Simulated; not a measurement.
# HfTe2 monolayer (2H): modes against biaxial strain in the plane of the sheet

Wanted: the shifts of the zone-centre modes of HfTe2 monolayer (2H) with strain.

Calculated with an electronic-structure code; DFT LDA, scalar-relativistic, plane waves, PAW; PAW set soft_1.

## Step 1: The starting structure

The cell holds 3 atoms: 1 Hf and 2 Te. Its edges and angles: a = 3.950 Å, b = 3.950 Å, c = 31.000 Å, α = 90.0°, β = 90.0°, γ = 120.0°. Vacuum lies along c. The height across the vacuum is the one that the program set for its solve, not the one typed.

## Step 2: Bringing the structure to rest

The cell and atoms are relaxed, since residual forces and stress would shift the frequencies. The program lengthens the typed cell of 20.0 Å along the normal to 31.0 Å, as its cut-off of the electrostatics needs, and moves no atom.

input.yaml reads:

```yaml
crystal:
  lattice:
    - [3.95, 0.0, 0.0]
    - [-1.975, 3.4208, 0.0]
    - [0.0, 0.0, 20.0]
  atoms:
    - { symbol: Hf, position: [0.333333, 0.666667, 0.5] }
    - { symbol: Te, position: [0.666667, 0.333333, 0.59] }
    - { symbol: Te, position: [0.666667, 0.333333, 0.41] }
  periodic: [true, true, false]
kpoints:
  mp_grid: { grid: [12, 12, 1] }
hamiltonian:
  xc: lda
  pseudopotentials: { kind: paw, paw: { folder: soft_1 }, xc_functional: pbe }
scf:
  occupations: { method: gaussian, width: 0.02 }
output:
  forces: true
  stress: true
  eigenvalues: true
  write_density: true
  write_potential: true
  elf: true
  volumetric_format: npy
relax:
  adjacent_minimum: "off"
  f_tol: 0.005
  max_steps: 80
  cell: { stress_2d_tol: 0.02 }
```

Run with:

```
> dft run input.yaml --threads 4 --pin off --max-ram 16384MiB --backend cpu --events-out ev --progress --plain --runs-dir out
```

Numbers of over 12 decimals in the logs are rounded to 6 here.

Log:

```text
Warning: crystal.periodic: the lattice vector that does not repeat stood 0.000° off the slab's normal, 20.000 Å along it as the deck builds it. The run solves the slab on a vector along the normal, 31.000 Å long, with every atom where it was (on the deck's vector they left 16.40 Å outside them, and the widest stretch free of ions among them is 1.80 Å). A fractional position that the run reports is one of the run's ce [...]
Warning: the atoms were moved onto the symmetric positions of the space group found under crystal.symmetry.tolerance 1.0e-5 (fractional; no operation is sought that the atoms, as they stand in a round, miss by more than twice it, and no atom is moved by as much as it), and the run uses the moved positions. Before a round's move an operation carried an atom to 5.27e-6 Å from where it should land, the largest such dist [...]
crystal.periodic: the lattice vector that does not repeat stood 0.000° off the slab's normal, 20.000 Å along it as the deck builds it. The run solves the slab on a vector along the normal, 31.000 Å long, with every atom where it was (on the deck's vector they left 16.40 Å outside them, and the widest stretch free of ions among them is 1.80 Å). A fractional position that the run reports is one of the run's cell, which [...]
Engine: dft, aarch64-unknown-linux-gnu
Pseudopotentials: kind: paw
Pseudopotential: Hf, paw, valence charge 26, recommended cutoff 420 eV (normal), soft_1/Hf.paw
Pseudopotential: Te, paw, valence charge 16, recommended cutoff 420 eV (normal), soft_1/Te.paw
Functional definition: SPW92
  exchange = slater_x
  correlation = pw_c
Crystal: 3 atoms, lattice volume = 418.877 Å³
Basis set: ecut = 420 eV, 8287 PW (Γ)
Bands: 35, of which v1, the nominal top of the filled ones, is band 29 counted from 1 (28 counted from 0)
Symmetry: 12 space group operations
Space group: P-6m2 (ITA 187), of the structure as read, at distance tolerance 7.5e-5 Å
k-points: 19 of 144 (time reversal used)
Non-local potential: Hf, projectors of the file, l = 0: 3, l = 1: 2, l = 2: 2, l = 3: 3
Non-local potential: Te, projectors of the file, l = 0: 2, l = 1: 2, l = 2: 2, l = 3: 1
PAW form: soft (Blöchl's): semilocal exchange-correlation on the pseudo side does not see the compensation charge
PAW frozen core: Hf, regenerated for the run's functional, and the local potential with it (the file was generated under x = pbe(κ = 0.804, μ = 0.219515), c = pbe(β = 0.066725))
PAW frozen core: Te, regenerated for the run's functional, and the local potential with it (the file was generated under x = pbe(κ = 0.804, μ = 0.219515), c = pbe(β = 0.066725))
PAW one-centre angular grid: Hf, 590 points (default); XC on 64 Gauss nodes
PAW one-centre angular grid: Te, 590 points (default); XC on 64 Gauss nodes
Initial density: superposition of atomic densities (neutral atoms: chi_scale 0, normalization atom)
Initial wavefunctions: pseudopotential atomic-orbital guess
Functional: x = slater, c = lda
iter 1 solved again at ethr=2.30e-3 eV; its pass at ethr=3.10e-3 eV (dr2=1.33e0 eV) is discarded
SCF iter   1: F=—  HF=-29134.143175 eV  |F-HF|=—  |Δ(HF+E_count)|=         —  Δρ=1.43e-2  dr2=1.32e0  ethr=2.30e-3  ⟨swp⟩=1.2  Hψ=4987  notcnv=0
preconditioner: auto → Resta (q_TF=auto, 1.962 Å⁻¹)  ε∞=1.8  [insulator: Δε(μ)=0.796 eV  Ē_g=11.014 eV  σ=0.020 eV  W_gap=1.00  n_scr=60 (ndim 8)  ℏωp=9.9 eV  f_vac=0.752  D(μ)=0.00/eV (n_scr^D=0)  ε∞_Penn≈1.8  vacuum switching on, ρ_ref=8.8e-3 e/Å³]
SCF iter   2: F=—  HF=-29133.816253 eV  |F-HF|=—  |Δ(HF+E_count)|=   3.27e-1  Δρ=6.68e-3  dr2=3.30e-1  ethr=2.28e-3  ⟨swp⟩=4.2  Hψ=1297  notcnv=0
SCF iter   3: F=—  HF=-29133.793003 eV  |F-HF|=—  |Δ(HF+E_count)|=   2.32e-2  Δρ=4.39e-3  dr2=2.58e-1  ethr=5.69e-4  ⟨swp⟩=5.3  Hψ=1709  notcnv=0  defer=3
SCF iter   4: F=—  HF=-29133.750448 eV  |F-HF|=—  |Δ(HF+E_count)|=   4.26e-2  Δρ=1.44e-3  dr2=7.03e-3  ethr=4.45e-4  ⟨swp⟩=3.9  Hψ=1090  notcnv=0  defer=17
SCF iter   5: F=—  HF=-29133.750297 eV  |F-HF|=—  |Δ(HF+E_count)|=   1.51e-4  Δρ=3.90e-4  dr2=3.47e-4  ethr=1.21e-5  ⟨swp⟩=3.4  Hψ=1479  notcnv=0  defer=22
SCF iter   6: F=—  HF=-29133.750270 eV  |F-HF|=—  |Δ(HF+E_count)|=   2.68e-5  Δρ=1.21e-4  dr2=3.22e-5  ethr=5.99e-7  ⟨swp⟩=3.5  Hψ=1458  notcnv=0  defer=22
SCF iter   7: F=—  HF=-29133.750353 eV  |F-HF|=—  |Δ(HF+E_count)|=   8.30e-5  Δρ=4.90e-5  dr2=8.63e-6  ethr=5.55e-8  ⟨swp⟩=2.9  Hψ=1453  notcnv=0  defer=22
SCF iter   8: F=—  HF=-29133.750347 eV  |F-HF|=—  |Δ(HF+E_count)|=   6.76e-6  Δρ=1.62e-5  dr2=9.42e-7  ethr=1.49e-8  ⟨swp⟩=2.8  Hψ=1374  notcnv=0  defer=22
SCF iter   9: F=-29133.750346 eV  HF=-29133.750346 eV  |F-HF|=3.32e-8  |Δ(HF+E_count)|=   4.04e-7  Δρ=5.01e-6  dr2=6.61e-8  ethr=1.72e-10  ⟨swp⟩=22.1  Hψ=7882  notcnv=0
SCF 1 converged in 9 iterations: F = -29133.750346 eV  dr2 = 6.61e-8
  greatest PAW one-centre occupation: 0.999 electrons in one spin orbital (limit 2), on the Te atom at site 2 (counted from 0), in its partial waves of l = 2
relax step   1: F+E_penalty+E_count = -29133.75034628 eV  Δ(F+E_penalty+E_count) = +0.000e0 eV  max|allowed force component| = 1.133e-1 eV/Å  Δτ_max = 0.0000 Å  P = -3.124 N/m  Ω = 418.877 Å³  fix = [c, alpha, beta]  reactions: c -0.000 N/m  (9 SCF iters, dr2 threshold 1.00e-7 eV, accepted)
Crystal: 3 atoms, lattice volume = 389.078 Å³
Basis set: ecut = 420 eV, 7615 PW (Γ)
Initial density: handed on by an earlier stage of this run
Initial wavefunctions: those handed on with the density
iter 1 solved again at ethr=1.90e-4 eV; its pass at ethr=3.10e-3 eV (dr2=1.10e-1 eV) is discarded
SCF iter   1: F=—  HF=-29133.867914 eV  |F-HF|=—  |Δ(HF+E_count)|=         —  Δρ=2.12e-3  dr2=1.14e-1  ethr=1.90e-4  ⟨swp⟩=3.6  Hψ=4704  notcnv=0
preconditioner: auto → Resta (q_TF=auto, 1.987 Å⁻¹)  ε∞=1.8  [insulator: Δε(μ)=0.088 eV  Ē_g=11.314 eV  σ=0.020 eV  W_gap=1.00  n_scr=48 (ndim 8)  ℏωp=10.3 eV  f_vac=0.754  D(μ)=0.02/eV (n_scr^D=0)  ε∞_Penn≈1.8  vacuum switching on, ρ_ref=9.3e-3 e/Å³]
SCF iter   2: F=—  HF=-29133.867318 eV  |F-HF|=—  |Δ(HF+E_count)|=   5.96e-4  Δρ=2.39e-3  dr2=1.15e-1  ethr=1.90e-4  ⟨swp⟩=5.1  Hψ=1423  notcnv=0
SCF iter   3: F=—  HF=-29133.850313 eV  |F-HF|=—  |Δ(HF+E_count)|=   1.70e-2  Δρ=5.98e-4  dr2=1.50e-3  ethr=1.90e-4  ⟨swp⟩=3.8  Hψ=1053  notcnv=0  defer=1
SCF iter   4: F=—  HF=-29133.849917 eV  |F-HF|=—  |Δ(HF+E_count)|=   3.96e-4  Δρ=1.67e-4  dr2=7.44e-5  ethr=2.58e-6  ⟨swp⟩=3.6  Hψ=1551  notcnv=0  defer=1
SCF iter   5: F=—  HF=-29133.849944 eV  |F-HF|=—  |Δ(HF+E_count)|=   2.65e-5  Δρ=9.16e-5  dr2=2.23e-5  ethr=1.28e-7  ⟨swp⟩=2.9  Hψ=1414  notcnv=0  defer=1
[...]
iter 1 solved again at ethr=1.36e-5 eV; its pass at ethr=3.10e-3 eV (dr2=7.89e-3 eV) is discarded
SCF iter   1: F=—  HF=-29133.845064 eV  |F-HF|=—  |Δ(HF+E_count)|=         —  Δρ=8.48e-4  dr2=8.62e-3  ethr=1.36e-5  ⟨swp⟩=4.0  Hψ=3867  notcnv=0
preconditioner: auto → Resta (q_TF=auto, 1.987 Å⁻¹)  ε∞=1.8  [insulator: Δε(μ)=0.150 eV  Ē_g=11.340 eV  σ=0.020 eV  W_gap=1.00  n_scr=48 (ndim 8)  ℏωp=10.3 eV  f_vac=0.757  D(μ)=0.00/eV (n_scr^D=0)  ε∞_Penn≈1.8  vacuum switching on, ρ_ref=9.3e-3 e/Å³]
SCF iter   2: F=—  HF=-29133.844885 eV  |F-HF|=—  |Δ(HF+E_count)|=   1.79e-4  Δρ=6.09e-4  dr2=8.18e-3  ethr=1.36e-5  ⟨swp⟩=4.2  Hψ=1236  notcnv=0
SCF iter   3: F=—  HF=-29133.843650 eV  |F-HF|=—  |Δ(HF+E_count)|=   1.23e-3  Δρ=2.44e-4  dr2=2.06e-4  ethr=1.36e-5  ⟨swp⟩=3.0  Hψ=1072  notcnv=0
SCF iter   4: F=—  HF=-29133.843676 eV  |F-HF|=—  |Δ(HF+E_count)|=   2.54e-5  Δρ=7.06e-5  dr2=1.25e-5  ethr=3.56e-7  ⟨swp⟩=3.8  Hψ=1526  notcnv=0
SCF iter   5: F=—  HF=-29133.843664 eV  |F-HF|=—  |Δ(HF+E_count)|=   1.15e-5  Δρ=3.09e-5  dr2=2.39e-6  ethr=2.15e-8  ⟨swp⟩=2.7  Hψ=1391  notcnv=0
iter 6 did not close the SCF: its close was put off until two iterations running show no level that it waits for move by more than its bar (scf_convergence_deferred on its scf_iter line)
SCF iter   6: F=-29133.843663 eV  HF=-29133.843664 eV  |F-HF|=1.43e-7  |Δ(HF+E_count)|=   6.58e-7  Δρ=6.13e-6  dr2=1.70e-7  ethr=5.17e-10  ⟨swp⟩=17.6  Hψ=7980  notcnv=0
SCF iter   7: F=-29133.843664 eV  HF=-29133.843664 eV  |F-HF|=3.64e-11  |Δ(HF+E_count)|=   3.95e-8  Δρ=2.12e-6  dr2=1.31e-8  ethr=2.92e-10  ⟨swp⟩=12.1  Hψ=6356  notcnv=0
SCF 3 converged in 7 iterations: F = -29133.843664 eV  dr2 = 1.31e-8
relax step   3: F+E_penalty+E_count = -29133.84366355 eV  Δ(F+E_penalty+E_count) = +6.278e-3 eV  max|allowed force component| = 2.954e-1 eV/Å  Δτ_max = 0.0296 Å  P = +0.409 N/m  Ω = 388.191 Å³  energy of the carried Pulay correction = +1.781e-3 eV  fix = [c, alpha, beta]  (7 SCF iters, dr2 threshold 3.00e-7 eV, rejected (line search))
[...]
relax step   4: F+E_penalty+E_count = -29133.85068085 eV  Δ(F+E_penalty+E_count) = -7.389e-4 eV  max|allowed force component| = 2.435e-3 eV/Å  Δτ_max = 0.0053 Å  P = +0.003 N/m  Ω = 388.057 Å³  energy of the carried Pulay correction = +1.789e-3 eV  fix = [c, alpha, beta]  reactions: c +0.000 N/m  (11 SCF iters, accepted)
Initial wavefunctions: pseudopotential atomic-orbital guess (no wavefunctions were taken with the density)
iter 1 solved again at ethr=3.65e-7 eV; its pass at ethr=3.10e-3 eV (dr2=2.12e-4 eV) is discarded
SCF iter   1: F=—  HF=-29133.848953 eV  |F-HF|=—  |Δ(HF+E_count)|=         —  Δρ=4.45e-5  dr2=1.61e-6  ethr=3.65e-7  ⟨swp⟩=6.9  Hψ=7118  notcnv=0
preconditioner: auto → Resta (q_TF=auto, 1.988 Å⁻¹)  ε∞=1.8  [insulator: Δε(μ)=0.109 eV  Ē_g=11.305 eV  σ=0.020 eV  W_gap=1.00  n_scr=48 (ndim 8)  ℏωp=10.3 eV  f_vac=0.755  D(μ)=0.00/eV (n_scr^D=0)  ε∞_Penn≈1.8  vacuum switching on, ρ_ref=9.3e-3 e/Å³]
SCF iter   2: F=—  HF=-29133.849032 eV  |F-HF|=—  |Δ(HF+E_count)|=   7.93e-5  Δρ=2.39e-5  dr2=7.69e-7  ethr=2.77e-9  ⟨swp⟩=4.1  Hψ=1845  notcnv=0
SCF iter   3: F=—  HF=-29133.849032 eV  |F-HF|=—  |Δ(HF+E_count)|=   6.90e-8  Δρ=1.12e-5  dr2=2.31e-7  ethr=1.33e-9  ⟨swp⟩=2.6  Hψ=1324  notcnv=0
SCF iter   4: F=—  HF=-29133.849032 eV  |F-HF|=—  |Δ(HF+E_count)|=   3.42e-8  Δρ=5.89e-6  dr2=2.17e-7  ethr=3.99e-10  ⟨swp⟩=3.4  Hψ=1212  notcnv=0
SCF iter   5: F=—  HF=-29133.849032 eV  |F-HF|=—  |Δ(HF+E_count)|=   2.24e-8  Δρ=2.00e-6  dr2=8.12e-9  ethr=3.74e-10  ⟨swp⟩=2.2  Hψ=787  notcnv=0
SCF iter   6: F=—  HF=-29133.849032 eV  |F-HF|=—  |Δ(HF+E_count)|=   3.00e-9  Δρ=4.26e-7  dr2=4.18e-10  ethr=1.40e-11  ⟨swp⟩=3.3  Hψ=1485  notcnv=0
SCF iter   7: F=—  HF=-29133.849032 eV  |F-HF|=—  |Δ(HF+E_count)|=  2.33e-10  Δρ=1.36e-7  dr2=2.46e-11  ethr=1.00e-12  ⟨swp⟩=3.1  Hψ=1498  notcnv=0
SCF iter   8: F=—  HF=-29133.849032 eV  |F-HF|=—  |Δ(HF+E_count)|=  3.64e-11  Δρ=3.16e-8  dr2=2.80e-12  ethr=1.00e-12  ⟨swp⟩=1.5  Hψ=718  notcnv=0
SCF iter   9: F=-29133.849032 eV  HF=-29133.849032 eV  |F-HF|=1.09e-11  |Δ(HF+E_count)|=  2.55e-11  Δρ=4.22e-9  dr2=6.30e-14  ethr=1.00e-12  ⟨swp⟩=11.7  Hψ=4731  notcnv=0
SCF 5 converged in 9 iterations: F = -29133.849032 eV  dr2 = 6.30e-14
relax step   5: F+E_penalty+E_count = -29133.84903180 eV  Δ(F+E_penalty+E_count) = +1.649e-3 eV  max|allowed force component| = 1.993e-3 eV/Å  Δτ_max = 0.0000 Å  P = -0.003 N/m  Ω = 388.057 Å³  fix = [c, alpha, beta]  reactions: c -0.000 N/m  stress off target by 2.76e-3 N/m on what of the cell is left free  SCF on the basis re-selected at this cell (its energy is not comparable with the rows above)  (9 SCF iters)
basis re-selected at this cell: Δ(F+E_penalty+E_count) = +1.649e-3 eV, ΔP = -0.006 N/m vs the last step (what re-selecting the basis moved, of the pressure what is left beyond the Pulay correction that the steps carried, after the strain that the cell walked since its last selection, with what the two solves' SCF thresholds leave and, on support functions, any second-order correction that the steps lacked; it is no m [...]
WARN: The output density's exchange-correlation potential varies sharply where the density is thin. Do not read a vacuum level from v_tot or v_xc, or from such a field of the output density. On a cell that repeats whose density bears no net charge and no dipole along the vacuum's axis use v_es (v_loc + v_h of the components); under efield.dipole_correction with no amplitude use v_es + v_field, which holds any externa [...]
SCF converged after 9 iterations
Free energy (F): -29133.849032 eV
Harris-Foulkes:  -29133.849032 eV  (|F-HF|=1.09e-11)
Internal energy: -29133.849031 eV  (E = F + TS)
E sigma→0 (E₀):  -29133.849032 eV
Entropy (-TS):   -0.000000 eV (-0.000 meV/atom)
Fermi energy:    -5.479213 eV
--- Per-component energies (eV) ---
  E_band       = -1582.685525
  E_kinetic    = 756.534746
  E_local      = -158378.979770  (includes V_loc(G=0)·N_el)
  E_nonlocal   = 218.071053
  E_hartree    = 78574.188243
  E_xc         = -507.722642
  E_vxc        = -459.405671  (∫ρ·V_xc dr)
  E_paw        = -16494.434699  (= ΣΔE_a)
  E_vpaw       = -867.282602  (= ΣTr[D̂ρ^β])
  E_aug_tail   = 0.000265  (compensation charges beyond the density's cutoff)
  E_ewald      = 66694.679400
  E_core_change = 3.814372  (= ΣΔE_core)
  E_smearing   = -0.000000  (= −TS)
  E_closure    = -0.000000  (closes the sum)
  Σ components = -29133.849032   (vs F -29133.849032, Δ=0.00e0)
--- Forces (eV/Å), atoms counted from 1 ---
  atom   1  Hf     0.00000000     0.00000000     0.00000000
  atom   2  Te    -0.00000000     0.00000000    -0.00199290
  atom   3  Te     0.00000000     0.00000000     0.00199290
  max |Σ_I F_I| component: 3.47e-16 eV/Å
--- 2D stress c σ (N/m, compression-positive) ---
       -0.002757       0.000000       0.000000
        0.000000      -0.002757       0.000000
        0.000000       0.000000      -0.000000
  P = ½ c Tr σ = -0.0028 N/m
--- Band table (eV; the first three rows and the last of 19) ---
  k-point 0: bands = [... 25 lower, -6.5182, -6.5182, -5.5319, -5.5319, -4.3120, -2.0736, -2.0736, -1.9077, ... 2 higher]
  k-point 1: bands = [... 25 lower, -6.6422, -6.4662, -5.6864, -5.6707, -4.3592, -2.2530, -2.2262, -2.0123, ... 2 higher]
  k-point 2: bands = [... 25 lower, -6.9878, -6.3282, -6.0442, -5.9894, -4.5760, -2.6009, -2.2960, -2.2306, ... 2 higher]
  k-point 18: bands = [... 25 lower, -8.6378, -7.9923, -7.7425, -6.3965, -4.2971, -3.2542, -1.8565, -1.3648, ... 2 higher]
--- Relaxed structure (4 steps of the walk, 3 accepted, 1 SCFs on fresh bases) ---
  F+E_penalty+E_count = -29133.84903180 eV   max|allowed force component| = 1.993e-3 eV/Å   (the final SCF, on the basis selected at the relaxed cell)
  cell:  # Å, volume = 388.0574 Å³
    - [3.801910, 0, 0]
    - [-1.900955, 3.292551, 0]
    - [0, 0, 31.0]
  atoms:
    - { symbol: Hf, position: [0.333333, 0.666667, 0.322581] }
    - { symbol: Te, position: [0.666667, 0.333333, 0.381628] }
    - { symbol: Te, position: [0.666667, 0.333333, 0.263534] }
```

The job ended after 38 s (4 threads of Arm Neoverse V2, shared host; peak memory 0.79 GiB).

The steps of the relaxation:

| step | energy less that of the first step (eV) | largest force component (eV/Å) | volume (Å³) |
| --- | --- | --- | --- |
| 1 | 0.0000 | 0.1133 | 418.88 |
| 2 | -0.0996 | 0.0826 | 389.08 |
| 3 | -0.0933 | 0.2954 | 388.19 |
| 4 | -0.1003 | 0.0024 | 388.06 |
| 5* | -0.0987 | 0.0020 | 388.06 |

Relaxation steps marked * repeat the geometry before them on a plane-wave basis chosen anew for their cell, so energy and pressure can jump there. Relaxation step 3 was tried and not accepted.

The run keeps the 12 symmetry operations that it works with, so distortions that break them were not tested.

| cell as run | before | after | change |
| --- | --- | --- | --- |
| a (Å) | 3.950 | 3.802 | -3.7 % |
| b (Å) | 3.950 | 3.802 | -3.7 % |

The atoms that moved most (Å, along periodic axes as changes of fractional coordinates times the final cell, across vacuum about the mean position):

| atom | dx | dy | dz | length |
| --- | --- | --- | --- | --- |
| Te2 | 0.000 | 0.000 | 0.030 | 0.030 |
| Te3 | 0.000 | 0.000 | -0.030 | 0.030 |

Final coordinates:

```cif
data_structure
_symmetry_space_group_name_H-M 'P 1'
_symmetry_Int_Tables_number 1
_cell_length_a 3.8019
_cell_length_b 3.8019
_cell_length_c 31.0000
_cell_angle_alpha 90.000
_cell_angle_beta 90.000
_cell_angle_gamma 120.000
_cell_volume 388.06
loop_
_atom_site_label
_atom_site_type_symbol
_atom_site_fract_x
_atom_site_fract_y
_atom_site_fract_z
_atom_site_occupancy
Hf1 Hf 0.33333 0.66667 0.32258 1
Te2 Te 0.66667 0.33333 0.38163 1
Te3 Te 0.66667 0.33333 0.26353 1
```

Numbers from this step:

```
gap on the k-mesh : 0.1092 eV
area per atom     : 4.173 Å²
```

Valence density in the ac plane at fractional y = 0.333, with atoms of Te within 0.2 Å of it. It is the smooth field of the valence electrons, not physical close to the nuclei.

Ten steps, logarithmic in the rise over the least value, from '0' (0 e/Å³) to '9' (11 e/Å³), each cell a mean:
```
00000000000000
00000000000000
00000000000000
00000000000000
00000000000000
00000000000000
00000000000000
00000000000000
00000000000000
00000000000000
00000000000000
00000000000000
00000000000000
00000011121110
21112346899753
22222234566533
22222222333222
21112347999753
10000123444321
00000000000000
00000000000000
00000000000000
00000000000000
00000000000000
```
Columns run along a (3.8 Å), rows up along c (31.0 Å). Atoms in or near the plane, at fractional coordinates: Te at (0.67, 0.38), Te at (0.67, 0.26).

Electrostatic potential energy in the ac plane at fractional y = 0.333, with atoms of Te within 0.2 Å of it. With pseudopotentials it is smooth inside the atoms' cores, unlike the true potential.

Ten even steps from '_' (-27 eV) to '@' (0 eV), each cell a mean:
```
@@@@@@@@@@@@@@@@@@@@@@@@@@@@
@@@@@@@@@@@@@@@@@@@@@@@@@@@@
@@@@@@@@@@@@@@@@@@@@@@@@@@@@
@@@@@@@@@@@@@@@@@@@@@@@@@@@@
@@@@@@@@@@@@@@@@@@@@@@@@@@@@
@@@@@@@@@@@@@@@@@@@@@@@@@@@@
@@@@@@@@@@@@@@@@@@@@@@@@@@@@
@@@@@@@@@@@@@@@@@@@@@@@@@@@@
@@@@@@@@@@@@@@@@@@@@@@@@@@@@
@@@@@@@@@@@@@@@@@@@@@@@@@@@@
@@@@@@@@@@@@@@@@@@@@@@@@@@@@
@@@@@@@@@@@@@@@@@@@@@@@@@@@@
@@@@@@@@@@@@@@@@@@@@@@@@@@@@
@@@@@@@@@@@@@@@@%%%%%%%%@@@@
%%@@@@@@%%**::__--++++....==
############++----==----++**
****++++**######********####
##%%@@%%%%++..__--**++____==
@@@@@@@@@@%%##**++====++##%%
@@@@@@@@@@@@@@@@@@@@@@@@@@@@
@@@@@@@@@@@@@@@@@@@@@@@@@@@@
@@@@@@@@@@@@@@@@@@@@@@@@@@@@
@@@@@@@@@@@@@@@@@@@@@@@@@@@@
@@@@@@@@@@@@@@@@@@@@@@@@@@@@
```
Columns run along a (3.8 Å; values clipped at the 3rd and 97th percentile), rows up along c (31.0 Å). Atoms in or near the plane, at fractional coordinates: Te at (0.67, 0.38), Te at (0.67, 0.26).

ELF in the ac plane at fractional y = 0.333, with atoms of Te within 0.2 Å of it. It is the smooth field of the valence electrons, not physical close to the nuclei.

Ten even steps from '0' (0.00) to '9' (0.75), each cell a mean:
```
00000000000000
00000000000000
00000000000000
00000000000000
00000000000000
00000000000000
00000000000000
00000000000000
00000000000000
00000000000000
00000000000000
00000000000000
00000011222210
31002589999986
74236874322468
53224676544566
21112455544554
75237863111357
52014799988998
00000134555432
00000000000000
00000000000000
00000000000000
00000000000000
```
Columns run along a (3.8 Å), rows up along c (31.0 Å). Atoms in or near the plane, at fractional coordinates: Te at (0.67, 0.38), Te at (0.67, 0.26).

(Continued in part 2 of 3.)

[Logs are printed without paths, hosts, clocks, repeated set-up lines and the standing remarks that a program may print on its own settings, such as how far it seeks lower states.]

[Hosts, paths, dates, database ids (printed as entryN), source tags and the programs' standing remarks are cut or masked in the printed files.]
